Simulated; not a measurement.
# How the smearing shapes the phonons of Pt-Rh stack of (100) layers, part 2 of 2

Aim: see how the phonons of Pt-Rh stack of (100) layers along the first symmetry line respond to the electronic smearing. The first relaxation steps of the session are not shown, so no cell shown is the starting entry, unless a step says so.

DFT PBEsol, scalar-relativistic, plane waves, PAW; PAW set soft_1.

So far. Step 4 (Wavevectors along a line: Fermi–Dirac smearing of 0.25 …): Against step 3 (now smearing width 0.25 eV), the free energy moves by -141.6 meV an atom.

**5. Wavevectors along a line: Fermi–Dirac smearing of 0.04 eV**

Each wavevector is solved by itself, so no interpolation smooths a dip of the branch.

Contents of input.yaml:

```yaml
crystal:
  lattice:
    - [2.6054244305, 0.0, 0.0]
    - [0.0, 2.6054244305, 0.0]
    - [0.0, 0.0, 27.599999956]
  atoms:
    - { symbol: Pt, position: [0.0, 0.0, 0.199126581] }
    - { symbol: Rh, position: [0.5, 0.5, 0.2682647241] }
  periodic: [true, true, false]
kpoints:
  mp_grid: { grid: [20, 20, 1] }
hamiltonian:
  xc: pbesol
  pseudopotentials: { kind: paw, paw: { folder: soft_1 }, xc_functional: pbe }
scf:
  occupations: { method: fermi_dirac, width: 0.04 }
output:
  eigenvalues: true
phonons:
  method: dfpt
  qpoints: [[0, 0, 0], [0.0, 0.25, 0.0], [0.0, 0.5, 0.0]]
```

Narrower smearing comes nearer the zero-temperature value but asks more of the mesh.

On the command line:

```
dft run input.yaml --threads 4 --pin off --max-ram 12288MiB --backend cpu --events-out ev --progress --plain --runs-dir out
```

Numbers of over 12 decimals in the logs are rounded to 6 here.

Output:

```text
[...]
Crystal: 2 atoms, lattice volume = 187.355 Å³
Basis set: ecut = 420 eV, 3681 PW (Γ), exchange–correlation on 36×36×384 points (8 copies of the dense FFT grid, shifted against one another)
Bands: 22, of which v1, the nominal top of the filled ones, is band 18 counted from 1 (17 counted from 0)
Symmetry: 8 space group operations
k-points: 66 of 400
[...]
SCF iter   1: F=—  HF=-18722.978880 eV  |F-HF|=—  |Δ(HF+E_count)|=         —  Δρ=4.05e-2  dr2=5.58e0  ethr=3.10e-3  ⟨swp⟩=14.8  Hψ=12541  notcnv=0
[...]
SCF iter  13: F=-18722.028323 eV  HF=-18722.028323 eV  |F-HF|=2.84e-10  |Δ(HF+E_count)|=  6.48e-10  Δρ=5.04e-8  dr2=7.13e-12  ethr=1.00e-12  ⟨swp⟩=13.5  Hψ=11891  notcnv=0
SCF 1 converged in 13 iterations: F = -18722.028323 eV  dr2 = 7.13e-12
[...]
WARN: eigensolver did not converge (k=0): 1 band(s) unlocked after 2 eigensolves, warm-restarted (20 sweeps on the last) at ethr=1.60e-12 eV (storage-precision floor; scheduled 1.00e-12 eV) (lowest unlocked band 21, counted from 0; max residual 1.85e-4 eV among the unlocked bands, 1.85e-4 eV over every band; other slots of this pass that fall short are told together in one closing line; warning suppressed until the next SCF loop or pass starts)
WARN: eigensolver did not converge in 39 slots of this pass, the one above among them; of largest residual over every band (k=63): 1 band(s) unlocked (lowest unlocked band 21, counted from 0; max residual 3.66e-3 eV among the unlocked bands, 3.66e-3 eV over every band); of lowest unlocked band (k=0): band 21
[...]
SCF converged after 13 iterations
Free energy (F): -18722.028323 eV
[...]
Internal energy: -18722.012249 eV  (E = F + TS)
E sigma→0 (E₀):  -18722.020286 eV
Entropy (-TS):   -0.016074 eV (-8.037 meV/atom)
Fermi energy:    -5.739650 eV
[...]
--- Band table (eV; the first three rows and the last of 66) ---
  k-point 0: bands = [... 14 lower, -7.7729, -6.7045, -5.9051, -5.2634, -5.2634, -4.9465, -3.9636, -0.2826]
  k-point 1: bands = [... 14 lower, -7.7472, -6.5554, -6.0025, -5.5536, -5.2253, -4.9945, -3.6419, -0.2259]
  k-point 2: bands = [... 14 lower, -7.7238, -6.2381, -6.2310, -6.0639, -5.1915, -5.0959, -3.0257, -0.0567]
  k-point 65: bands = [... 14 lower, -6.1774, -5.7483, -3.9812, -3.8268, -0.0461, -0.0461, 4.7981, 5.0399]
[...]
ASR residual: 7.601e-4 → 0.000e0 eV/Å²; symmetrization residual: 2.655e-5 eV/Å²
  ASR residual per site (eV/Å²): 3.67e-4 7.60e-4
  Γ frequencies (cm⁻¹): 0.00 0.00 0.00 136.52 136.52 189.14
[...]
--- Phonons (arbitrary-q DFPT): 3 explicit q-points ---
[...]
```

It took 4.4 min on 4 threads of Arm Neoverse V2, shared host; peak memory 2.1 GiB; 17 min of CPU time.

Each wavevector solved by linear response. Table of frequency by |q| along the line:

| \|q\| along the line (Å⁻¹) | mode 1 (cm⁻¹) | mode 2 (cm⁻¹) | mode 3 (cm⁻¹) | mode 4 (cm⁻¹) | mode 5 (cm⁻¹) | mode 6 (cm⁻¹) |
| --- | --- | --- | --- | --- | --- | --- |
| 0.000 | 0 | 0 | 0 | 137 | 137 | 189 |
| 0.603 | 38.0 | 52.4 | 115 | 123 | 164 | 200 |
| 1.206 | 68.3 | 75.9 | 116 | 125 | 196 | 211 |

Against step 3 (now smearing width 0.04 eV), the free energy moves by +22.5 meV an atom.

**6. Wavevectors along a line: Methfessel–Paxton smearing of 0.2 eV**

The smearing blurs the Fermi surface that screens the phonons; a Methfessel–Paxton width blurs it less than a thermal one.

Changes to input.yaml since step 5:

```diff
@@ -15,3 +15,3 @@
 scf:
-  occupations: { method: fermi_dirac, width: 0.04 }
+  occupations: { method: methfessel_paxton, width: 0.2 }
 output:
```

Output:

```text
[...]
Crystal: 2 atoms, lattice volume = 187.355 Å³
Basis set: ecut = 420 eV, 3681 PW (Γ), exchange–correlation on 36×36×384 points (8 copies of the dense FFT grid, shifted against one another)
Bands: 22, of which v1, the nominal top of the filled ones, is band 18 counted from 1 (17 counted from 0)
Symmetry: 8 space group operations
k-points: 66 of 400
[...]
SCF iter   1: F=—  HF=-18722.970047 eV  |F-HF|=—  |Δ(HF+E_count)|=         —  Δρ=4.06e-2  dr2=5.59e0  ethr=3.10e-3  ⟨swp⟩=12.5  Hψ=11865  notcnv=0
[...]
SCF iter  14: F=-18722.018037 eV  HF=-18722.018037 eV  |F-HF|=3.27e-11  |Δ(HF+E_count)|=  1.71e-10  S|Δr|=    0.00e0  Δρ=2.73e-8  dr2=1.74e-12  ethr=1.00e-12  ⟨swp⟩=9.1  Hψ=9683  notcnv=0
SCF 1 converged in 14 iterations: F = -18722.018037 eV  dr2 = 1.74e-12
[...]
SCF converged after 14 iterations
Stability not checked: this state was not tested for a lower state beside it, because cold or Methfessel-Paxton smearing, or corrected tetrahedra, fill the levels in a way that the test cannot read (fill_not_monotonic; see scf.lower_state_search)
Free energy (F): -18722.018037 eV
[...]
Internal energy: -18722.021524 eV  (E = F + TS)
E sigma→0 (E₀):  -18722.018909 eV
Entropy (-TS):   0.003486 eV (1.743 meV/atom)
Fermi energy:    -5.735420 eV
Step filling:    the computed levels leave a gap of 0.0131 eV = 0.1 smearing widths at the electron count; against every level under it full and every level over it empty, smearing changes F+E_penalty+E_count by +2.802 meV and its σ→0 estimate by +1.931 meV
[...]
--- Band table (eV; the first three rows and the last of 66) ---
  k-point 0: bands = [... 14 lower, -7.7717, -6.7044, -5.9030, -5.2631, -5.2631, -4.9448, -3.9631, -0.2837]
  k-point 1: bands = [... 14 lower, -7.7462, -6.5552, -6.0005, -5.5532, -5.2249, -4.9929, -3.6414, -0.2270]
  k-point 2: bands = [... 14 lower, -7.7228, -6.2362, -6.2307, -6.0637, -5.1906, -5.0947, -3.0251, -0.0577]
  k-point 65: bands = [... 14 lower, -6.1747, -5.7492, -3.9791, -3.8258, -0.0449, -0.0449, 4.8000, 5.0408]
[...]
ASR residual: 8.146e-5 → 0.000e0 eV/Å²; symmetrization residual: 1.336e-5 eV/Å²
  ASR residual per site (eV/Å²): 2.30e-5 8.15e-5
  Γ frequencies (cm⁻¹): 0.00 0.00 0.00 136.38 136.38 187.82
[...]
--- Phonons (arbitrary-q DFPT): 3 explicit q-points ---
[...]
```

The job ended after 4.2 min (4 threads; peak memory 2.1 GiB).

Each wavevector solved by linear response. Frequency against |q| along the line:

| \|q\| along the line (Å⁻¹) | mode 1 (cm⁻¹) | mode 2 (cm⁻¹) | mode 3 (cm⁻¹) | mode 4 (cm⁻¹) | mode 5 (cm⁻¹) | mode 6 (cm⁻¹) |
| --- | --- | --- | --- | --- | --- | --- |
| 0.000 | 0 | 0 | 0 | 136 | 136 | 188 |
| 0.603 | 37.8 | 51.6 | 114 | 123 | 163 | 200 |
| 1.206 | 69.0 | 74.5 | 116 | 124 | 195 | 210 |

Against step 3 (now occupations Methfessel-Paxton and smearing width 0.2 eV), the free energy moves by +27.7 meV an atom.

**7. The lowest branch at each setting**

Table of lowest frequency by |q| along the line:

| \|q\| along the line (Å⁻¹) | fermi dirac 0.1 eV, k 20x20x1 (cm⁻¹) | fermi dirac 0.25 eV, k 20x20x1 (cm⁻¹) | fermi dirac 0.04 eV, k 20x20x1 (cm⁻¹) | methfessel paxton 0.2 eV, k 20x20x1 (cm⁻¹) |
| --- | --- | --- | --- | --- |
| 0.000 | 0 | 0 | 0 | 0 |
| 0.603 | 39.6 | 40.7 | 38.0 | 37.8 |
| 1.206 | 72.2 | 72.0 | 68.3 | 69.0 |

**8. Results**

```yaml
phonon_run_of_the_rows_without_a_label_of_their_own: PBEsol, k 20×20×1
lowest_branch_at_the_last_solved_point_fermi_dirac_0p1_ev: 72.2 cm⁻¹ at |q| = 1.21 Å⁻¹
lowest_branch_at_the_last_solved_point_fermi_dirac_0p25_ev: 72.0 cm⁻¹ at |q| = 1.21 Å⁻¹
lowest_branch_at_the_last_solved_point_fermi_dirac_0p04_ev: 68.3 cm⁻¹ at |q| = 1.21 Å⁻¹
lowest_branch_at_the_last_solved_point_methfessel_paxton_0p2_ev: 69.0 cm⁻¹ at |q| = 1.21 Å⁻¹
```

In words: No branch softens by more than 4 % of the top frequency as the smearing narrows, so no anomaly that hangs on the smearing shows at these points. The line holds 3 wavevectors, so a narrow dip between them would be missed. Between Fermi–Dirac 0.25 eV and Fermi–Dirac 0.04 eV the largest change, with modes counted by rank of frequency, is in mode 3 at |q| = 1.21 Å⁻¹, from 106 to 116 cm⁻¹. Where branches cross, a count by rank can hide a softening. At the narrowest width the k mesh may not resolve the Fermi surface, so part of the change can be mesh noise. Spin–orbit coupling, left out here, matters for Pt. The PAW files were made for PBE; under other functionals the run regenerates their frozen core. The structure was built by hand as an ordered model, and its stability against other phases was not tested.

[Logs are printed without paths, hosts, clocks, repeated set-up lines and the standing remarks that a program may print on its own settings, such as how far it seeks lower states.]

[Hosts, paths, dates, database ids (printed as entryN), source tags and the programs' standing remarks are cut or masked in the printed files.]
